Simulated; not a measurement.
# Mg on Hf(0001): change of the work function, part 2 of 4

Aim: the work function of Hf(0001) at several coverages of Mg (fcc site), and the dipole that each adsorbate carries.

Plane-wave DFT, PBE, built-in PAW.

So far, work function, upper face (eV): step 2 (the clean slab) 4.33.

### Step 3. Adsorbate added, k-mesh 4×4×1, coverage 0.111 ML

System of this step: Mg/Hf(0001). The cell holds 37 atoms: 36 Hf and 1 Mg. Cell: a = 9.600 Å, b = 9.600 Å, c = 28.230 Å, α = 90.0°, β = 90.0°, γ = 60.0°. Vacuum lies along c.

The clean slab as it ended is repeated in the plane and the adsorbate is set on one face; the cell's size fixes the coverage, and the k-mesh shrinks with it to keep the sampling density about even. Adsorbate and upper layers relax, since the dipole depends on the height.

Input file input.yaml:

```yaml
crystal:
  lattice:
    - [9.6, 0.0, 0.0]
    - [4.8, 8.3138438763, 0.0]
    - [0.0, 0.0, 28.2298412633]
  atoms:
    - { symbol: Hf, position: [0.2222222222, 0.2222222222, 0.3188115695] }
    - { symbol: Hf, position: [0.0, 0.0, 0.4084755522] }
    - { symbol: Hf, position: [0.2222222222, 0.2222222222, 0.5019797289] }
    - { symbol: Hf, position: [0.0, 0.0, 0.5862667165] }
    - { symbol: Hf, position: [0.2222222222, 0.5555555556, 0.3188115695] }
    - { symbol: Hf, position: [0.0, 0.3333333333, 0.4084755522] }
    - { symbol: Hf, position: [0.2222222222, 0.5555555556, 0.5019797289] }
    - { symbol: Hf, position: [0.0, 0.3333333333, 0.5862667165] }
    - { symbol: Hf, position: [0.2222222222, 0.8888888889, 0.3188115695] }
    - { symbol: Hf, position: [0.0, 0.6666666667, 0.4084755522] }
    - { symbol: Hf, position: [0.2222222222, 0.8888888889, 0.5019797289] }
    - { symbol: Hf, position: [0.0, 0.6666666667, 0.5862667165] }
    - { symbol: Hf, position: [0.5555555556, 0.2222222222, 0.3188115695] }
    - { symbol: Hf, position: [0.3333333333, 0.0, 0.4084755522] }
    - { symbol: Hf, position: [0.5555555556, 0.2222222222, 0.5019797289] }
    - { symbol: Hf, position: [0.3333333333, 0.0, 0.5862667165] }
    - { symbol: Hf, position: [0.5555555556, 0.5555555556, 0.3188115695] }
    - { symbol: Hf, position: [0.3333333333, 0.3333333333, 0.4084755522] }
    - { symbol: Hf, position: [0.5555555556, 0.5555555556, 0.5019797289] }
    - { symbol: Hf, position: [0.3333333333, 0.3333333333, 0.5862667165] }
    - { symbol: Hf, position: [0.5555555556, 0.8888888889, 0.3188115695] }
    - { symbol: Hf, position: [0.3333333333, 0.6666666667, 0.4084755522] }
    - { symbol: Hf, position: [0.5555555556, 0.8888888889, 0.5019797289] }
    - { symbol: Hf, position: [0.3333333333, 0.6666666667, 0.5862667165] }
    - { symbol: Hf, position: [0.8888888889, 0.2222222222, 0.3188115695] }
    - { symbol: Hf, position: [0.6666666667, 0.0, 0.4084755522] }
    - { symbol: Hf, position: [0.8888888889, 0.2222222222, 0.5019797289] }
    - { symbol: Hf, position: [0.6666666667, 0.0, 0.5862667165] }
    - { symbol: Hf, position: [0.8888888889, 0.5555555556, 0.3188115695] }
    - { symbol: Hf, position: [0.6666666667, 0.3333333333, 0.4084755522] }
    - { symbol: Hf, position: [0.8888888889, 0.5555555556, 0.5019797289] }
    - { symbol: Hf, position: [0.6666666667, 0.3333333333, 0.5862667165] }
    - { symbol: Hf, position: [0.8888888889, 0.8888888889, 0.3188115695] }
    - { symbol: Hf, position: [0.6666666667, 0.6666666667, 0.4084755522] }
    - { symbol: Hf, position: [0.8888888889, 0.8888888889, 0.5019797289] }
    - { symbol: Hf, position: [0.6666666667, 0.6666666667, 0.5862667165] }
    - { symbol: Mg, position: [0.1111111111, 0.1111111111, 0.6811884305] }
kpoints:
  mp_grid: { grid: [4, 4, 1] }
hamiltonian:
  xc: pbe
scf:
  occupations: { method: fermi_dirac, width: 0.1 }
  convergence: { dr2_threshold: 1.0e-08 }
efield:
  axis: 3
  dipole_correction: true
  ramp_position: 0.97
  ramp_width: 0.06
relax:
  f_tol: 0.02
  max_steps: 60
  constraints:
    - { sites: [0, 1, 4, 5, 8, 9, 12, 13, 16, 17, 20, 21, 24, 25, 28, 29, 32, 33] }
output:
  write_potential: true
  write_density: true
  volumetric_format: npy
```

On the command line:

```console
$ dft run input.yaml --threads 4 --pin off --max-ram 16384MiB --backend cpu --events-out ev --progress --plain --runs-dir out
```

Numbers of over 12 decimals in the logs are rounded to 6 here.

Output:

```text
[...]
Crystal: 37 atoms, lattice volume = 2253.106 Å³
Basis set: ecut = 420 eV, 43961 PW (Γ), exchange–correlation on 144×144×384 points (8 copies of the dense FFT grid, shifted against one another)
Bands: 568, of which v1, the nominal top of the filled ones, is band 473 counted from 1 (472 counted from 0)
Symmetry: 6 space group operations
[...]
k-points: 4 of 16 (time reversal used)
[...]
SCF iter   1: F=—  HF=-567876.511360 eV  |F-HF|=—  |Δ(HF+E_count)|=         —  Δρ=5.97e-3  dr2=1.83e1  ethr=1.77e-3  p=0.165 e·Å  D=1.33e-2 V/Å  ΔV_dip=-0.37 eV  dr2_dipole=1.18e-1  V_vac-E_F(+/−)=4.05/4.42 eV  ⟨swp⟩=5.8  Hψ=8954  notcnv=0  defer=43
[...]
SCF iter  12: F=-567876.011797 eV  HF=-567876.011797 eV  |F-HF|=6.75e-9  |Δ(HF+E_count)|=   2.91e-9  Δρ=1.47e-7  dr2=1.28e-9  ethr=1.06e-12  p=0.324 e·Å  D=2.60e-2 V/Å  ΔV_dip=-0.73 eV  dr2_dipole=6.31e-11  V_vac-E_F(+/−)=3.64/4.37 eV  ⟨swp⟩=11.2  Hψ=17566  notcnv=0
SCF 1 converged in 12 iterations: F = -567876.011797 eV  dr2 = 1.28e-9
[...]
relax step   1: F+E_penalty+E_count = -567876.01179698 eV  Δ(F+E_penalty+E_count) = +0.000e0 eV  max|allowed force component| = 5.884e-1 eV/Å  Δτ_max = 0.0000 Å  (12 SCF iters, accepted)
[...]
SCF iter   1: F=—  HF=-567876.122353 eV  |F-HF|=—  |Δ(HF+E_count)|=         —  Δρ=2.20e-3  dr2=6.40e-1  ethr=5.46e-5  p=0.324 e·Å  D=2.60e-2 V/Å  ΔV_dip=-0.73 eV  dr2_dipole=5.11e-2  V_vac-E_F(+/−)=3.64/4.38 eV  ⟨swp⟩=2.0  Hψ=6535  notcnv=0  defer=65
[...]
eigensolver tolerance schedule calibrated: the retry pair's looser diagonalisation under-reported the residual by θ = 0.19 (0.11/decade); ethr = c·dr2/N_el runs at the constant in force after the calibration composes with the one it found (an armed cap, an earlier calibration), c = 8.2e-2
[...]
SCF iter   2: F=—  HF=-567876.081862 eV  |F-HF|=—  |Δ(HF+E_count)|=   4.05e-2  Δρ=1.07e-3  dr2=1.05e-1  ethr=5.46e-5  p=0.309 e·Å  D=2.48e-2 V/Å  ΔV_dip=-0.70 eV  dr2_dipole=3.61e-3  V_vac-E_F(+/−)=3.68/4.38 eV  ⟨swp⟩=2.0  Hψ=4039  notcnv=0  defer=65
[...]
SCF iter  11: F=-567876.073811 eV  HF=-567876.073811 eV  |F-HF|=1.86e-9  |Δ(HF+E_count)|=   4.62e-8  Δρ=2.34e-7  dr2=6.05e-9  ethr=1.00e-12  p=0.304 e·Å  D=2.44e-2 V/Å  ΔV_dip=-0.69 eV  dr2_dipole=9.62e-10  V_vac-E_F(+/−)=3.68/4.37 eV  ⟨swp⟩=10.0  Hψ=17007  notcnv=0
SCF 2 converged in 11 iterations: F = -567876.073811 eV  dr2 = 6.05e-9
relax step   2: F+E_penalty+E_count = -567876.07381120 eV  Δ(F+E_penalty+E_count) = -6.201e-2 eV  max|allowed force component| = 3.720e-1 eV/Å  Δτ_max = 0.1354 Å  (11 SCF iters, accepted)
SCF iter   1: F=—  HF=-567876.113912 eV  |F-HF|=—  |Δ(HF+E_count)|=         —  Δρ=1.05e-3  dr2=1.91e-1  ethr=3.47e-4  p=0.304 e·Å  D=2.44e-2 V/Å  ΔV_dip=-0.69 eV  dr2_dipole=2.78e-2  V_vac-E_F(+/−)=3.69/4.38 eV  ⟨swp⟩=5.2  Hψ=4232  notcnv=0  defer=47
[...]
SCF iter  11: F=-567876.106705 eV  HF=-567876.106705 eV  |F-HF|=5.82e-9  |Δ(HF+E_count)|=   1.86e-8  Δρ=1.72e-7  dr2=1.43e-9  ethr=1.06e-12  p=0.280 e·Å  D=2.25e-2 V/Å  ΔV_dip=-0.64 eV  dr2_dipole=1.76e-10  V_vac-E_F(+/−)=3.74/4.37 eV  ⟨swp⟩=11.0  Hψ=19160  notcnv=0
SCF 3 converged in 11 iterations: F = -567876.106705 eV  dr2 = 1.43e-9
relax step   3: F+E_penalty+E_count = -567876.10670504 eV  Δ(F+E_penalty+E_count) = -3.289e-2 eV  max|allowed force component| = 2.059e-1 eV/Å  Δτ_max = 0.1590 Å  (11 SCF iters, accepted)
[...]
relax step   4: F+E_penalty+E_count = -567876.11191475 eV  Δ(F+E_penalty+E_count) = -5.210e-3 eV  max|allowed force component| = 3.144e-2 eV/Å  Δτ_max = 0.0594 Å  (8 SCF iters, accepted)
[...]
relax step   5: F+E_penalty+E_count = -567876.11123795 eV  Δ(F+E_penalty+E_count) = +6.768e-4 eV  max|allowed force component| = 3.338e-2 eV/Å  Δτ_max = 0.0104 Å  (8 SCF iters, rejected (line search))
SCF iter   1: F=—  HF=-567876.113693 eV  |F-HF|=—  |Δ(HF+E_count)|=         —  Δρ=4.12e-4  dr2=6.41e-2  ethr=7.35e-5  p=0.291 e·Å  D=2.34e-2 V/Å  ΔV_dip=-0.66 eV  dr2_dipole=1.08e-2  V_vac-E_F(+/−)=3.71/4.37 eV  ⟨swp⟩=2.0  Hψ=3011  notcnv=0  defer=39
[...]
SCF iter   8: F=-567876.112151 eV  HF=-567876.112151 eV  |F-HF|=5.36e-9  |Δ(HF+E_count)|=   8.31e-8  Δρ=4.12e-7  dr2=8.24e-9  ethr=1.06e-12  p=0.290 e·Å  D=2.33e-2 V/Å  ΔV_dip=-0.66 eV  dr2_dipole=4.61e-10  V_vac-E_F(+/−)=3.72/4.37 eV  ⟨swp⟩=12.0  Hψ=21290  notcnv=0
SCF 6 converged in 8 iterations: F = -567876.112151 eV  dr2 = 8.24e-9
relax step   6: F+E_penalty+E_count = -567876.11215095 eV  Δ(F+E_penalty+E_count) = -2.362e-4 eV  max|allowed force component| = 8.712e-3 eV/Å  Δτ_max = 0.0052 Å  (8 SCF iters, accepted)
NSCF: frozen V_eff on 4 k-points
[...]
SCF converged after 8 iterations
Free energy (F): -567876.112151 eV
[...]
Internal energy: -567874.391329 eV  (E = F + TS)
E sigma→0 (E₀):  -567875.251740 eV
Entropy (-TS):   -1.720822 eV (-46.509 meV/atom)
Fermi energy:    4.707427 eV
Dipole field:    D = 0.023327 V/Å  (p = 0.290457 e·Å, saw-weighted, corrected)
Work function:   Φ+ = 3.7154 eV   Φ− = 4.3739 eV
[...]
--- Forces (eV/Å), atoms counted from 1 ---
  atom   1  Hf    -0.01251575    -0.00722597     0.62197104
  atom   2  Hf    -0.01519918    -0.00877525    -0.66314850
  atom   3  Hf     0.00043022     0.00024839    -0.00045230
  atom   4  Hf     0.00226189     0.00130590    -0.00060531
  atom   5  Hf    -0.01081768     0.00624559     0.66754271
  atom   6  Hf    -0.00000000     0.01755050    -0.66314850
  atom   7  Hf    -0.00028101     0.00016224     0.00136918
  atom   8  Hf     0.00000000    -0.00261181    -0.00060531
  atom   9  Hf     0.00000000     0.01445194     0.62197104
  atom  10  Hf     0.04252341    -0.02455090    -0.63582015
  atom  11  Hf    -0.00000000    -0.00049678    -0.00045230
  atom  12  Hf    -0.00211717     0.00122235     0.00156749
  atom  13  Hf     0.00000000    -0.01249118     0.66754271
  atom  14  Hf     0.01519918    -0.00877525    -0.66314850
  atom  15  Hf     0.00000000    -0.00032448     0.00136918
  atom  16  Hf    -0.00226189     0.00130590    -0.00060531
  atom  17  Hf     0.01081768     0.00624559     0.66754271
  atom  18  Hf     0.02229599     0.01287259    -0.63002411
  atom  19  Hf     0.00028101     0.00016224     0.00136918
  atom  20  Hf    -0.00472898    -0.00273028     0.00066336
  atom  21  Hf    -0.00652940     0.00376975     0.63913647
  atom  22  Hf    -0.00000000    -0.02574519    -0.63002411
  atom  23  Hf    -0.00156809     0.00090534     0.00069847
  atom  24  Hf     0.00000000     0.00546055     0.00066336
  atom  25  Hf     0.01251575    -0.00722597     0.62197104
  atom  26  Hf    -0.00000000     0.04910181    -0.63582015
  atom  27  Hf    -0.00043022     0.00024839    -0.00045230
  atom  28  Hf     0.00000000    -0.00244469     0.00156749
  atom  29  Hf     0.00000000    -0.00753950     0.63913647
  atom  30  Hf    -0.02229599     0.01287259    -0.63002411
  atom  31  Hf    -0.00000000    -0.00181068     0.00069847
  atom  32  Hf     0.00472898    -0.00273028     0.00066336
  atom  33  Hf     0.00652940     0.00376975     0.63913647
  atom  34  Hf    -0.04252341    -0.02455090    -0.63582015
  atom  35  Hf     0.00156809     0.00090534     0.00069847
  atom  36  Hf     0.00211717     0.00122235     0.00156749
  atom  37  Mg     0.00000000     0.00000000    -0.00871150
  max |Σ_I F_I| component: 1.65e-5 eV/Å
--- Band table (eV) ---
  k-point 0: bands = [... 469 lower, 4.6595, 4.6919, 4.6919, 4.7101, 4.7327, 4.7327, 4.7480, 4.7480, ... 91 higher]
  k-point 1: bands = [... 469 lower, 4.6075, 4.6315, 4.6701, 4.6703, 4.6919, 4.7483, 4.7505, 4.7949, ... 91 higher]
  k-point 2: bands = [... 469 lower, 4.5485, 4.5674, 4.6825, 4.6881, 4.7049, 4.7159, 4.8046, 4.8744, ... 91 higher]
  k-point 3: bands = [... 469 lower, 4.6139, 4.6311, 4.6453, 4.7321, 4.7378, 4.7620, 4.7897, 4.8367, ... 91 higher]
--- Relaxed structure (6 steps of the walk, 5 accepted, 0 SCFs on fresh bases) ---
  F+E_penalty+E_count = -567876.11215095 eV   max|allowed force component| = 8.712e-3 eV/Å
  atoms:
    - { symbol: Hf, position: [0.222222, 0.222222, 0.318812] }
    - { symbol: Hf, position: [1.1111101403313757e-11, 1.1111101403313758e-11, 0.408476] }
    - { symbol: Hf, position: [0.223007, 0.223007, 0.501216] }
    - { symbol: Hf, position: [0.000421463, 0.000421463, 0.585216] }
    - { symbol: Hf, position: [0.222222, 0.555556, 0.318812] }
    - { symbol: Hf, position: [1.1111084274872951e-11, 0.333333, 0.408476] }
    - { symbol: Hf, position: [0.221916, 0.555709, 0.502961] }
    - { symbol: Hf, position: [0.000421463, 0.332490, 0.585216] }
    - { symbol: Hf, position: [0.222222, 0.888889, 0.318812] }
    - { symbol: Hf, position: [-2.2222224060897133e-11, 0.666667, 0.408476] }
    - { symbol: Hf, position: [0.223007, 0.887319, 0.501216] }
    - { symbol: Hf, position: [-0.00109712, 0.667215, 0.587502] }
    - { symbol: Hf, position: [0.555556, 0.222222, 0.318812] }
    - { symbol: Hf, position: [0.333333, 1.1111101403313758e-11, 0.408476] }
    - { symbol: Hf, position: [0.555709, 0.221916, 0.502961] }
    - { symbol: Hf, position: [0.332490, 0.000421463, 0.585216] }
    - { symbol: Hf, position: [0.555556, 0.555556, 0.318812] }
    - { symbol: Hf, position: [0.333333, 0.333333, 0.408476] }
    - { symbol: Hf, position: [0.555709, 0.555709, 0.502961] }
    - { symbol: Hf, position: [0.331962, 0.331962, 0.587839] }
    - { symbol: Hf, position: [0.555556, 0.888889, 0.318812] }
    - { symbol: Hf, position: [0.333333, 0.666667, 0.408476] }
    - { symbol: Hf, position: [0.558378, 0.887478, 0.501490] }
    - { symbol: Hf, position: [0.331962, 0.669409, 0.587839] }
    - { symbol: Hf, position: [0.888889, 0.222222, 0.318812] }
    - { symbol: Hf, position: [0.666667, -2.2222234688031946e-11, 0.408476] }
    - { symbol: Hf, position: [0.887319, 0.223007, 0.501216] }
    - { symbol: Hf, position: [0.667215, -0.00109712, 0.587502] }
    - { symbol: Hf, position: [0.888889, 0.555556, 0.318812] }
    - { symbol: Hf, position: [0.666667, 0.333333, 0.408476] }
    - { symbol: Hf, position: [0.887478, 0.558378, 0.501490] }
    - { symbol: Hf, position: [0.669409, 0.331962, 0.587839] }
    - { symbol: Hf, position: [0.888889, 0.888889, 0.318812] }
    - { symbol: Hf, position: [0.666667, 0.666667, 0.408476] }
    - { symbol: Hf, position: [0.887478, 0.887478, 0.501490] }
    - { symbol: Hf, position: [0.667215, 0.667215, 0.587502] }
    - { symbol: Mg, position: [0.111111, 0.111111, 0.672681] }
```

Run time: 31 min. Hardware: 4 threads of Arm Neoverse V1, shared host; peak memory 7.5 GiB; 2 h of CPU time.

Step by step:

```
step  energy less that of the first step (eV)  largest force component (eV/Å)
   1                                   0.0000                          0.5884
   2                                  -0.0620                          0.3720
   3                                  -0.0949                          0.2059
   4                                  -0.1001                          0.0314
   5                                  -0.0994                          0.0334
   6                                  -0.1004                          0.0087
```

Relaxation step 5 was tried and not accepted.

Forces are held to the 6 operations that the run works with; a distortion that breaks them can't arise in this run.

The atoms that moved most (Å):

```
atom      dx      dy      dz  length
Mg37   0.000   0.000  -0.240   0.240
Hf32   0.020  -0.011   0.044   0.050
Hf20  -0.020  -0.011   0.044   0.050
Hf24   0.000   0.023   0.044   0.050
Hf36   0.008   0.005   0.035   0.036
Hf28   0.000  -0.009   0.035   0.036
Hf12  -0.008   0.005   0.035   0.036
 Hf8   0.000  -0.007  -0.030   0.030
```

The relaxed structure:

```xyz
37
Lattice="9.6000 0.0000 0.0000 4.8000 8.3138 0.0000 0.0000 0.0000 28.2298" Properties=species:S:1:pos:R:3
Hf    3.2000    1.8475    9.0000
Hf    0.0000    0.0000   11.5312
Hf    3.2113    1.8540   14.1492
Hf    0.0061    0.0035   16.5206
Hf    4.8000    4.6188    9.0000
Hf    1.6000    2.7713   11.5312
Hf    4.7978    4.6201   14.1985
Hf    1.6000    2.7643   16.5206
Hf    6.4000    7.3901    9.0000
Hf    3.2000    5.5426   11.5312
Hf    6.4000    7.3770   14.1492
Hf    3.1921    5.5471   16.5851
Hf    6.4000    1.8475    9.0000
Hf    3.2000    0.0000   11.5312
Hf    6.4000    1.8450   14.1985
Hf    3.1939    0.0035   16.5206
Hf    8.0000    4.6188    9.0000
Hf    4.8000    2.7713   11.5312
Hf    8.0022    4.6201   14.1985
Hf    4.7803    2.7599   16.5946
Hf    9.6000    7.3901    9.0000
Hf    6.4000    5.5426   11.5312
Hf    9.6203    7.3784   14.1570
Hf    6.4000    5.5654   16.5946
Hf    9.6000    1.8475    9.0000
Hf    6.4000    0.0000   11.5312
Hf    9.5887    1.8540   14.1492
Hf    6.4000   -0.0091   16.5851
Hf   11.2000    4.6188    9.0000
Hf    8.0000    2.7713   11.5312
Hf   11.2000    4.6423   14.1570
Hf    8.0197    2.7599   16.5946
Hf   12.8000    7.3901    9.0000
Hf    9.6000    5.5426   11.5312
Hf   12.7797    7.3784   14.1570
Hf    9.6079    5.5471   16.5851
Mg    1.6000    0.9238   18.9897
```

This step gave:

```
energy at zero smearing        : -567875.2517 eV
work function, upper face      : 3.715 eV
work function, lower face      : 4.374 eV
dipole along the normal        : 0.2905 e·Å
step between the vacuum levels : -0.6585 eV
```

Running mean over 2.5312 Å of the planar mean; the ramp of the sawtooth is left out. Table of electron's electrostatic potential energy less the Fermi level by z:

```
z (Å)  electron's electrostatic potential energy less the Fermi level (eV)
  3.5                                                                 4.37
  4.0                                                                 4.37
  4.5                                                                 4.36
  5.0                                                                 4.35
  5.5                                                                 4.29
  6.0                                                                 4.12
  6.5                                                                 3.64
  7.0                                                                 2.30
  7.5                                                               -0.565
  8.0                                                                -4.04
  8.5                                                                -6.60
  9.0                                                                -7.41
  9.5                                                                -7.41
 10.0                                                                -7.30
 10.5                                                                -7.25
 11.0                                                                -7.26
 11.5                                                                -7.24
 12.0                                                                -7.07
 12.5                                                                -6.76
 13.0                                                                -6.70
 13.5                                                                -6.92
 14.0                                                                -7.25
 14.5                                                                -7.56
 15.0                                                                -7.99
 15.5                                                                -8.09
 16.0                                                                -7.89
 16.5                                                                -7.52
 17.0                                                                -6.80
 17.5                                                                -4.69
 18.0                                                                -1.63
 18.5                                                                 1.13
 19.0                                                                 2.45
 19.5                                                                 2.90
 20.0                                                                 3.15
 20.5                                                                 3.44
 21.0                                                                 3.62
 21.5                                                                 3.68
 22.0                                                                 3.70
 22.5                                                                 3.71
 23.0                                                                 3.71
 23.5                                                                 3.72
 24.0                                                                 3.72
 24.5                                                                 3.72
 25.0                                                                 3.72
```

The relaxation took 6 steps and lowered the energy by 0.10 eV; the largest force on the free atoms ends at 0.0087 eV/Å.

The covered face has 3.72 eV, -0.62 eV against the clean one; the bare back face has moved by -0.01 eV, a measure of how thin the slab is.

(Part 2 of 4 ends here.)

[Logs are printed without paths, hosts, clocks, repeated set-up lines and the standing remarks that a program may print on its own settings, such as how far it seeks lower states.]

[Hosts, paths, dates, database ids (printed as entryN), source tags and the programs' standing remarks are cut or masked in the printed files.]

[Maps of the electrostatic potential energy from the program leave out the sawtooth potential of an applied field or a dipole correction, so their vacuum need not be flat; planar profiles and work functions include it.]
